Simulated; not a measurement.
**Y/SnS2/Y: the effect of an inserted layer**

What does a monolayer at the interface do to tunnelling in Y/SnS2/Y? Both electrodes are Y hcp(0001); the barrier is SnS2 1T layers (two layers in the relaxed core). In the first transport cell, after relaxation, the nearest pair of electrode and barrier is Y–S at 2.57 Å, along the normal, at the lower face and Y–S at 2.57 Å, along the normal, at the upper one. Added layers are forced onto the same net, whatever their own spacing. All share a net of side 3.68 Å, which strains the lower electrode by +0.5 % and the barrier by +0.0 %, against typed lattice constants near PBE's. The first steps treat the bulk electrodes alone.

Program: an electronic-structure code. Level of theory: PBE+D3(BJ) DFT, plane waves, PAW files, in the first sound run; inputs show where later runs differ. Results are calculated unless marked as measured.

Report form: the programs' logs are mostly left out.

## Step 1: Starting point

The structure is hexagonal, space group P6_3/mmc (No. 194). Conventional cell: a = 3.680 Å, b = 3.680 Å, c = 5.648 Å, α = 90.00°, β = 90.00°, γ = 120.00°. Nearest to Y lie 12 Y at 3.53 to 3.68 Å.

Structure file:

```cif
data_structure
_symmetry_space_group_name_H-M 'P 1'
_symmetry_Int_Tables_number 1
_cell_length_a 3.6800
_cell_length_b 3.6800
_cell_length_c 5.6483
_cell_angle_alpha 90.000
_cell_angle_beta 90.000
_cell_angle_gamma 120.000
_cell_volume 66.24
loop_
_atom_site_label
_atom_site_type_symbol
_atom_site_fract_x
_atom_site_fract_y
_atom_site_fract_z
_atom_site_occupancy
Y1 Y 0.00000 0.00000 0.00000 1
Y2 Y 0.33333 0.66667 0.50000 1
```

## Step 2: Layer spacing of the electrode

The electrode is held to the junction's net and relaxed along the normal; its spacing is used for the ideal lead layers.

File input.yaml:

```yaml
crystal:
  lattice:
    - [3.68, 0.0, 0.0]
    - [-1.84, 3.1869734859, 0.0]
    - [0.0, 0.0, 5.6483114754]
  atoms:
    - { symbol: "Y", position: [0.0, 0.0, 0.0] }
    - { symbol: "Y", position: [0.3333333333, 0.6666666667, 0.5] }
kpoints:
  mp_grid: { grid: [12, 12, 6] }
scf:
  occupations: { method: fermi_dirac, width: 0.1 }
  max_iter: 150
hamiltonian:
  xc: pbe
  dispersion: d3bj
relax:
  f_tol: 0.01
  max_steps: 40
  cell: { fix: [a, b, angles] }
```

On the command line:

```sh
dft run input.yaml --threads 4 --pin off --max-ram 10240MiB --backend cpu --events-out ev --progress --plain --runs-dir out
```

The job ended after 2.6 s (4 threads of Arm Neoverse V2, shared host; peak memory 0.38 GiB; 9.6 s of CPU time).

Relaxation path:

| step | energy less that of the first step (eV) | largest force component (eV/Å) | pressure (GPa) | volume (Å³) |
| --- | --- | --- | --- | --- |
| 1 | 0.0000 | 0.0000 | -1.87 | 66.24 |
| 2 | -0.0042 | 0.0000 | -1.36 | 65.34 |
| 3 | -0.0043 | 0.0000 | -1.26 | 65.16 |
| 4* | -0.0043 | 0.0000 | -1.26 | 65.16 |

Relaxation steps marked * repeat the geometry before them on a plane-wave basis chosen anew for their cell, so energy and pressure can jump there.

Forces are held to the 24 operations that the run works with; a distortion that breaks them can't arise in this run.

| conventional cell, symmetrised | before | after | change |
| --- | --- | --- | --- |
| a (Å) | 3.680 | 3.680 | -0.0 % |
| b (Å) | 3.680 | 3.680 | -0.0 % |
| c (Å) | 5.648 | 5.556 | -1.6 % |
| volume (Å³/atom) | 33.12 | 32.58 | -1.6 % |

Final coordinates:

```xyz
2
Lattice="3.6800 0.0000 0.0000 -1.8400 3.1870 0.0000 0.0000 0.0000 5.5559" Properties=species:S:1:pos:R:3 pbc="T T T"
Y     0.0000    0.0000    0.0000
Y     0.0000    2.1246    2.7780
```

This step gave:

```yaml
free_energy: -7698.0663 eV
fermi_energy: 9.409 eV
pressure: -1.261 GPa
```

## Step 3: Relaxing the interfaces, 14 atoms

System of this step: Y/SnS2/Y. The cell holds 14 atoms: 8 Y, 4 S and 2 Sn. Cell: a = 3.680 Å, b = 3.680 Å, c = 47.605 Å, α = 90.0°, β = 90.0°, γ = 120.0°. Vacuum lies along c.

The starting distances are typed guesses, too rough for a quantity that is exponential in distance. A short slab in vacuum serves: only the barrier and the layers next to it are taken over, and later cells can add or drop layers in the barrier's middle. The dipole correction removes the field that unlike faces would set up across the vacuum. Dispersion is added because the sheets are held by van der Waals forces.

File input.yaml:

```yaml
crystal:
  lattice:
    - [3.68, 0.0, 0.0]
    - [-1.84, 3.1869734859, 0.0]
    - [0.0, 0.0, 47.6049344262]
  atoms:
    - { symbol: "Y", position: [0.33333333, 0.66666667, 0.1680498061] }
    - { symbol: "Y", position: [0.0, 0.0, 0.2273746591] }
    - { symbol: "Y", position: [0.33333333, 0.66666667, 0.2866995121] }
    - { symbol: "Y", position: [0.0, 0.0, 0.3460243652] }
    - { symbol: S, position: [0.0, 0.0, 0.4069424199] }
    - { symbol: Sn, position: [0.66666667, 0.33333333, 0.438031634] }
    - { symbol: S, position: [0.33333333, 0.66666667, 0.4691208481] }
    - { symbol: S, position: [0.0, 0.0, 0.5308791519] }
    - { symbol: Sn, position: [0.66666667, 0.33333333, 0.561968366] }
    - { symbol: S, position: [0.33333333, 0.66666667, 0.5930575801] }
    - { symbol: "Y", position: [0.33333333, 0.66666667, 0.6539756348] }
    - { symbol: "Y", position: [0.66666667, 0.33333333, 0.7133004879] }
    - { symbol: "Y", position: [0.33333333, 0.66666667, 0.7726253409] }
    - { symbol: "Y", position: [0.66666667, 0.33333333, 0.8319501939] }
kpoints:
  mp_grid: { grid: [8, 8, 1] }
scf:
  occupations: { method: fermi_dirac, width: 0.1 }
  max_iter: 150
hamiltonian:
  xc: pbe
  dispersion: d3bj
efield:
  axis: 3
  dipole_correction: true
relax:
  f_tol: 0.04
  max_steps: 60
output:
  forces: true
```

Wall time 50 s (4 threads); peak memory 1.3 GiB; 3.3 min of CPU time.

Step by step:

| step | energy less that of the first step (eV) | largest force component (eV/Å) |
| --- | --- | --- |
| 1 | 0.0000 | 1.6401 |
| 2 | -0.4303 | 0.5618 |
| 3 | -0.3671 | 1.0746 |
| 4 | -0.4859 | 0.1329 |
| 5 | -0.4943 | 0.0589 |
| 6 | -0.4951 | 0.0099 |

Relaxation step 3 was tried and not accepted.

The run keeps the 6 symmetry operations that it works with, so distortions that break them were not tested.

The atoms that moved most (Å):

| atom | dx | dy | dz | length |
| --- | --- | --- | --- | --- |
| Y1 | 0.000 | 0.000 | 0.371 | 0.371 |
| Y14 | 0.000 | 0.000 | -0.371 | 0.371 |
| Y2 | 0.000 | 0.000 | 0.276 | 0.276 |
| Y13 | 0.000 | 0.000 | -0.275 | 0.275 |
| Y3 | 0.000 | 0.000 | 0.254 | 0.254 |
| Y12 | 0.000 | 0.000 | -0.251 | 0.251 |
| Y4 | 0.000 | 0.000 | 0.241 | 0.241 |
| Y11 | 0.000 | 0.000 | -0.240 | 0.240 |

Final coordinates:

```cif
data_structure
_symmetry_space_group_name_H-M 'P 1'
_symmetry_Int_Tables_number 1
_cell_length_a 3.6800
_cell_length_b 3.6800
_cell_length_c 47.6049
_cell_angle_alpha 90.000
_cell_angle_beta 90.000
_cell_angle_gamma 120.000
_cell_volume 558.31
loop_
_atom_site_label
_atom_site_type_symbol
_atom_site_fract_x
_atom_site_fract_y
_atom_site_fract_z
_atom_site_occupancy
Y1 Y 0.33333 0.66667 0.17585 1
Y2 Y 0.00000 0.00000 0.23318 1
Y3 Y 0.33333 0.66667 0.29204 1
Y4 Y 0.00000 0.00000 0.35108 1
S5 S 0.00000 0.00000 0.40506 1
Sn6 Sn 0.66667 0.33333 0.43990 1
S7 S 0.33333 0.66667 0.47060 1
S8 S 0.00000 0.00000 0.52938 1
Sn9 Sn 0.66667 0.33333 0.56009 1
S10 S 0.33333 0.66667 0.59485 1
Y11 Y 0.33333 0.66667 0.64893 1
Y12 Y 0.66667 0.33333 0.70803 1
Y13 Y 0.33333 0.66667 0.76685 1
Y14 Y 0.66667 0.33333 0.82417 1
```

This step gave:

* free energy: -46452.2483 eV
* Fermi energy: 5.466 eV

The largest force component on a free atom ends at 0.0099 eV/Å. At one or more of this run's solves the program warned of density in the dipole ramp over its bound, where dipole, forces and levels can be off.

## Step 4: T(E) of the junction, inserted clean, atomic planes in the barrier 6

This step: PBE DFT, plane waves, PAW files; ballistic transmission by layer matching between semi-infinite leads.

System of this step: Y/SnS2/Y. The cell holds 28 atoms: 22 Y, 4 S and 2 Sn. Cell: a = 3.680 Å, b = 3.680 Å, c = 83.807 Å, α = 90.0°, β = 90.0°, γ = 120.0°. Regions: left electrode, 11 atoms (11 Y); barrier, 6 atoms (4 S and 2 Sn); right electrode, 11 atoms (11 Y). Vacuum lies along c.

The relaxed core is set between ideal electrode layers (this cell holds 6 atomic planes between the electrodes; where that differs from the relaxed slab, whole periods were copied in or cut out without a new relaxation), which the solver continues as semi-infinite leads. A wide energy window on a coarse mesh (12×12) shows where the Fermi level lies against the barrier's bands; the projected density of states shows how far the metals' states reach in.

File input.yaml:

```yaml
crystal:
  lattice:
    - [3.68, 0.0, 0.0]
    - [-1.84, 3.1869734859, 0.0]
    - [0.0, 0.0, 83.8067918871]
  atoms:
    - { symbol: "Y", position: [0.0, 0.0, 0.0835254499] }
    - { symbol: "Y", position: [0.33333333, 0.66666667, 0.1166727944] }
    - { symbol: "Y", position: [0.0, 0.0, 0.1498201389] }
    - { symbol: "Y", position: [0.33333333, 0.66666667, 0.1829674834] }
    - { symbol: "Y", position: [0.0, 0.0, 0.2161148279] }
    - { symbol: "Y", position: [0.33333333, 0.66666667, 0.2492621725] }
    - { symbol: "Y", position: [0.0, 0.0, 0.282409517] }
    - { symbol: "Y", position: [0.33333333, 0.66666667, 0.3155568615] }
    - { symbol: "Y", position: [0.0, 0.0, 0.348704206] }
    - { symbol: "Y", position: [0.33333333, 0.66666667, 0.3818515505] }
    - { symbol: "Y", position: [0.0, 0.0, 0.4153917222] }
    - { symbol: S, position: [0.0, 0.0, 0.4460522995] }
    - { symbol: Sn, position: [0.66666667, 0.33333333, 0.4658432412] }
    - { symbol: S, position: [0.33333333, 0.66666667, 0.4832811072] }
    - { symbol: S, position: [0.0, 0.0, 0.516671631] }
    - { symbol: Sn, position: [0.66666667, 0.33333333, 0.5341125635] }
    - { symbol: S, position: [0.33333333, 0.66666667, 0.5538588086] }
    - { symbol: "Y", position: [0.33333333, 0.66666667, 0.5845773805] }
    - { symbol: "Y", position: [0.66666667, 0.33333333, 0.6181484495] }
    - { symbol: "Y", position: [0.33333333, 0.66666667, 0.651295794] }
    - { symbol: "Y", position: [0.66666667, 0.33333333, 0.6844431385] }
    - { symbol: "Y", position: [0.33333333, 0.66666667, 0.717590483] }
    - { symbol: "Y", position: [0.66666667, 0.33333333, 0.7507378275] }
    - { symbol: "Y", position: [0.33333333, 0.66666667, 0.7838851721] }
    - { symbol: "Y", position: [0.66666667, 0.33333333, 0.8170325166] }
    - { symbol: "Y", position: [0.33333333, 0.66666667, 0.8501798611] }
    - { symbol: "Y", position: [0.66666667, 0.33333333, 0.8833272056] }
    - { symbol: "Y", position: [0.33333333, 0.66666667, 0.9164745501] }
kpoints:
  mp_grid: { grid: [8, 8, 1] }
scf:
  occupations: { method: fermi_dirac, width: 0.1 }
  max_iter: 150
hamiltonian:
  xc: pbe
output:
  transmission:
    kmesh: [12, 12]
    e_range: [-3, 3]
    de: 0.1
    leads: [[4, 6], [22, 24]]
  dos: { projected: true, e_range: [-6, 5], de: 0.05 }
  write_potential: true
  write_density: true
  volumetric_format: npy
```

Elapsed: 3.5 min, on 4 threads; peak memory 4.1 GiB; 11 min of CPU time.

This step gave:

- free energy: -100329.5824 eV
- Fermi energy: 7.579 eV
- level to which the leads are filled: 0 eV from the Fermi level
- transmission at the Fermi level (a spin, zone mean): 0.2667
- channels of the lower lead: 1.542
- channels of the upper lead: 1.542
- potential step in the lower lead: 76.4 meV
- potential step in the upper lead: 15.2 meV

One spin. The transmission, zone mean by energy, zero at the Fermi level:

| energy (eV) | transmission, zone mean |
| --- | --- |
| -3.00 | 0.147 |
| -2.80 | 0.106 |
| -2.60 | 0.135 |
| -2.40 | 0.171 |
| -2.20 | 0.191 |
| -2.10 | 0.236 |
| -2.00 | 0.147 |
| -1.90 | 0.186 |
| -1.80 | 0.0934 |
| -1.60 | 0.00275 |
| -1.30 | 0.00265 |
| -1.10 | 0.00322 |
| -0.90 | 6.0e-4 |
| -0.70 | 0.00274 |
| -0.50 | 0.124 |
| -0.30 | 0.223 |
| -0.10 | 0.236 |
| 0.00 | 0.267 |
| 0.10 | 0.232 |
| 0.30 | 0.0972 |
| 0.50 | 0.0416 |
| 0.70 | 0.0233 |
| 0.90 | 0.0310 |
| 1.10 | 0.0359 |
| 1.30 | 0.0409 |
| 1.50 | 0.103 |
| 1.60 | 0.0186 |
| 1.80 | 0.0525 |
| 1.90 | 0.133 |
| 2.00 | 0.0369 |
| 2.20 | 0.00877 |
| 2.40 | 0.00576 |
| 2.60 | 0.00553 |
| 2.80 | 0.0393 |
| 3.00 | 0.0334 |

One spin. Table of open channels, zone mean by energy, zero at the Fermi level:

| energy (eV) | lower lead | upper lead |
| --- | --- | --- |
| -3.00 | 0.382 | 0.382 |
| -2.80 | 0.382 | 0.382 |
| -2.70 | 0.424 | 0.424 |
| -2.50 | 0.424 | 0.424 |
| -2.40 | 0.424 | 0.424 |
| -2.20 | 0.590 | 0.590 |
| -2.00 | 0.632 | 0.632 |
| -1.90 | 0.632 | 0.632 |
| -1.70 | 0.833 | 0.833 |
| -1.50 | 0.812 | 0.812 |
| -1.40 | 0.854 | 0.854 |
| -1.20 | 0.771 | 0.771 |
| -1.10 | 0.833 | 0.833 |
| -0.90 | 0.583 | 0.583 |
| -0.70 | 0.521 | 0.521 |
| -0.60 | 0.396 | 0.396 |
| -0.40 | 0.826 | 0.826 |
| -0.20 | 1.31 | 1.31 |
| -0.10 | 1.38 | 1.29 |
| 0.00 | 1.54 | 1.54 |
| 0.10 | 1.67 | 1.67 |
| 0.20 | 1.21 | 1.29 |
| 0.40 | 0.5 | 0.5 |
| 0.60 | 0.486 | 0.486 |
| 0.70 | 0.528 | 0.528 |
| 0.90 | 0.75 | 0.75 |
| 1.10 | 0.708 | 0.708 |
| 1.20 | 1.13 | 1.13 |
| 1.40 | 1.24 | 1.24 |
| 1.50 | 1.31 | 1.31 |
| 1.70 | 1.16 | 1.16 |
| 1.90 | 1.31 | 1.31 |
| 2.00 | 1.10 | 1.10 |
| 2.20 | 1.06 | 1.06 |
| 2.40 | 1.10 | 1.10 |
| 2.50 | 1.05 | 1.05 |
| 2.70 | 1.13 | 1.13 |
| 2.80 | 1.09 | 1.09 |
| 3.00 | 1.01 | 1.01 |

Transmission over k1 and k2. At 0.0000 eV from the Fermi level.

Values, 12 rows by 12 columns:
```
0.127 0.436 0.877 0.427 0.427 0.877 0.436 0.127 0.037 0.067 0.067 0.037
0.586 0.877 0.764 0.322 0.013 0.322 0.764 0.877 0.586 0.067 0.000 0.067
0.029 0.427 0.322 0.262 0.003 0.003 0.262 0.322 0.427 0.029 0.067 0.067
0.586 0.427 0.013 0.003 0.000 0.000 0.000 0.003 0.013 0.427 0.586 0.037
0.127 0.877 0.322 0.003 0.000 0.000 0.000 0.000 0.003 0.322 0.877 0.127
0.081 0.436 0.764 0.262 0.000 0.000 0.000 0.000 0.000 0.262 0.764 0.436
0.127 0.127 0.877 0.322 0.003 0.000 0.000 0.000 0.000 0.003 0.322 0.877
0.586 0.037 0.586 0.427 0.013 0.003 0.000 0.000 0.000 0.003 0.013 0.427
0.029 0.067 0.067 0.029 0.427 0.322 0.262 0.003 0.003 0.262 0.322 0.427
0.586 0.067 0.000 0.067 0.586 0.877 0.764 0.322 0.013 0.322 0.764 0.877
0.127 0.037 0.067 0.067 0.037 0.127 0.436 0.877 0.427 0.427 0.877 0.436
0.081 0.127 0.586 0.029 0.586 0.127 0.081 0.127 0.586 0.029 0.586 0.127
```
Columns: k1 (b1) from -0.5 to 0.417; rows upwards: k2 (b2) from -0.5 to 0.417.

Open channels of the lower lead over k1 and k2. At 0.0000 eV from the Fermi level.

Ten even steps from '_' (0.00) to '@' (2.00):
```
@@@@@@@@@@@@@@@@@@@@@@@@
@@@@++++++++++@@@@@@__@@
@@@@++@@@@@@@@++@@@@@@@@
@@@@++@@______@@++@@@@@@
@@@@++@@________@@++@@@@
@@@@++@@__________@@++@@
@@@@@@++@@________@@++@@
@@@@@@@@++@@______@@++@@
@@@@@@@@@@++@@@@@@@@++@@
@@@@__@@@@@@++++++++++@@
@@@@@@@@@@@@@@@@@@@@@@@@
@@@@@@@@@@@@@@@@@@@@@@@@
```
Columns: k1 (b1) from -0.5 to 0.417; rows upwards: k2 (b2) from -0.5 to 0.417.

Projected DOS an atom over height of the atomic layer and energy from the Fermi level. Layers: Y Y Y Y Y Y Y Y Y Y Y S Sn S S Sn S Y Y Y Y Y Y Y Y Y Y Y; projections on atoms miss part of the total, and the computed bands can run out at the top of the range; a column is the mean of 2 neighbouring layers, the last of those left over.

Values in states/eV, 22 rows by 14 columns, each cell a mean:
```
1.98 1.61 1.72 1.70 1.63 0.89 0.32 0.35 0.92 1.62 1.71 1.73 1.62 1.98
2.18 1.83 1.73 1.74 1.84 0.99 0.53 0.56 1.07 1.88 1.74 1.70 1.82 2.18
1.71 1.46 1.39 1.40 1.27 0.69 0.29 0.26 0.61 1.25 1.39 1.41 1.46 1.71
0.74 1.12 1.20 1.20 1.11 0.48 0.11 0.10 0.48 1.13 1.21 1.20 1.13 0.74
1.19 1.31 1.29 1.28 1.45 0.66 0.04 0.03 0.69 1.45 1.27 1.28 1.31 1.19
1.09 0.98 0.98 0.98 1.07 0.46 0.05 0.05 0.44 1.04 0.98 0.98 0.98 1.10
0.97 0.93 0.92 0.91 0.98 0.61 0.23 0.24 0.62 0.98 0.91 0.92 0.93 0.98
0.75 0.90 0.87 0.89 0.82 0.78 0.45 0.46 0.78 0.83 0.89 0.87 0.90 0.75
0.49 0.46 0.48 0.49 0.46 0.76 0.69 0.71 0.76 0.47 0.49 0.48 0.46 0.49
0.41 0.41 0.41 0.40 0.41 1.09 1.23 1.23 1.09 0.41 0.40 0.41 0.41 0.41
0.35 0.39 0.39 0.40 0.38 0.57 0.61 0.63 0.58 0.38 0.40 0.39 0.39 0.35
0.20 0.19 0.19 0.20 0.22 0.73 0.83 0.80 0.72 0.22 0.20 0.19 0.19 0.20
0.20 0.19 0.20 0.17 0.20 0.55 0.57 0.57 0.54 0.20 0.17 0.20 0.19 0.20
0.17 0.22 0.21 0.23 0.17 0.50 0.64 0.64 0.51 0.17 0.23 0.21 0.22 0.17
0.11 0.09 0.12 0.10 0.11 0.55 0.59 0.59 0.56 0.11 0.10 0.12 0.09 0.11
0.08 0.11 0.09 0.09 0.13 0.78 0.73 0.73 0.79 0.13 0.09 0.09 0.11 0.07
0.02 0.06 0.07 0.07 0.05 0.65 0.69 0.67 0.63 0.05 0.07 0.07 0.06 0.02
0.00 0.00 0.00 0.00 0.00 0.33 0.41 0.41 0.33 0.00 0.00 0.00 0.00 0.00
0.00 0.00 0.00 0.00 0.00 0.27 0.35 0.35 0.27 0.00 0.00 0.00 0.00 0.00
0.00 0.00 0.00 0.00 0.00 0.38 0.57 0.57 0.38 0.00 0.00 0.00 0.00 0.00
0.00 0.00 0.00 0.00 0.00 0.31 0.49 0.48 0.30 0.00 0.00 0.00 0.00 0.00
0.00 0.00 0.00 0.00 0.00 0.07 0.11 0.11 0.07 0.00 0.00 0.00 0.00 0.00
```
Columns: height of the atomic layer (Å) from 8.39 to 75.4 (not evenly spaced); rows upwards: energy from the Fermi level (eV) from -6 to 0.35.

At the Fermi level the transmission is 0.27, as a zone mean for one spin on this coarse mesh. At the Fermi level the layers of this cell's barrier hold from 0.26 to 0.42 states an eV and atom: none is empty there, through tails of the electrodes' states or through bands of its own. In the worse lead the potential repeats within 76 meV, which the program flags as too much for a lead, so G carries that doubt.

## Step 5: Conductance on a fine mesh, inserted clean, atomic planes in the barrier 6

The conductance needs T(E) within ten thermal energies of the Fermi level, on steps under 1.5 kT, and a finer mesh (30×30), since the current can rest on few wavevectors.

Changes to input.yaml since step 4:

```diff
@@ -43,9 +43,5 @@
   transmission:
-    kmesh: [12, 12]
-    e_range: [-3, 3]
-    de: 0.1
+    kmesh: [30, 30]
+    e_range: [-0.26, 0.27]
+    de: 0.0375
     leads: [[4, 6], [22, 24]]
-  dos: { projected: true, e_range: [-6, 5], de: 0.05 }
-  write_potential: true
-  write_density: true
-  volumetric_format: npy
```

Elapsed: 9.3 min, on 4 threads; peak memory 3.8 GiB.

Numbers from this step:

One spin. Transmission, zone mean against energy, zero at the Fermi level:

| energy (eV) | transmission, zone mean |
| --- | --- |
| -0.260 | 0.202 |
| -0.223 | 0.224 |
| -0.185 | 0.242 |
| -0.147 | 0.258 |
| -0.110 | 0.285 |
| -0.072 | 0.298 |
| -0.035 | 0.303 |
| 0.003 | 0.297 |
| 0.040 | 0.290 |
| 0.077 | 0.286 |
| 0.115 | 0.241 |
| 0.152 | 0.193 |
| 0.190 | 0.164 |
| 0.228 | 0.145 |
| 0.265 | 0.111 |

One spin. Open channels, zone mean against energy, zero at the Fermi level:

| energy (eV) | lower lead | upper lead |
| --- | --- | --- |
| -0.260 | 1.11 | 1.11 |
| -0.223 | 1.23 | 1.23 |
| -0.185 | 1.28 | 1.26 |
| -0.147 | 1.29 | 1.29 |
| -0.110 | 1.35 | 1.35 |
| -0.072 | 1.43 | 1.43 |
| -0.035 | 1.45 | 1.45 |
| 0.003 | 1.51 | 1.51 |
| 0.040 | 1.5 | 1.5 |
| 0.077 | 1.55 | 1.55 |
| 0.115 | 1.57 | 1.57 |
| 0.152 | 1.57 | 1.56 |
| 0.190 | 1.49 | 1.51 |
| 0.228 | 1.29 | 1.32 |
| 0.265 | 0.827 | 0.827 |

Transmission over k1 and k2. At 0.0025 eV from the Fermi level.

Ten even steps from '0' (0.000) to '9' (0.923), each cell a mean:
```
011357995997542110000720160000
123579964347986432100210012100
146899961002699876410210000120
689998971000159899987820000016
398778862000014787778810000000
266212220000000122112652221112
697100000000000000000049871115
288410000000000000000016960000
148962000000000000000016994100
125998410000000000000027997310
013798940000000000000016988621
001489972000000000000001699852
100259961000000000000000147983
100017961000000000000000002696
631016983000000000000000000179
342124445410111000000001111167
200000001975667520000015766579
641000002888999984000017999998
232100001423578898410016999875
100110001100124679963226998642
100015102500011135688868985321
001116601740110011226823862110
```
Columns: k1 (b1) from -0.5 to 0.467; rows upwards: k2 (b2) from -0.5 to 0.467.

G = 1.9e14 S/m² (1/G = 0.00515 Ω µm²). The largest error estimate is 56 %, from the leads' potential steps. In the worse lead the potential repeats within 76 meV, which the program flags as too much for a lead, so G carries that doubt. By hand, Landauer's formula with T at one energy: G = (e²/h) ΣT / A = 3.874e-5 S × 0.594 / 11.73 Å² = 2.0e14 S/m², with T summed over both spins. The printed value averages T over the Fermi window and is 0.99 times this.

[end of part 1 of 3]

[Logs are printed without paths, hosts, clocks, repeated set-up lines and the standing remarks that a program may print on its own settings, such as how far it seeks lower states.]

[Hosts, paths, dates, database ids (printed as entryN), source tags and the programs' standing remarks are cut or masked in the printed files.]
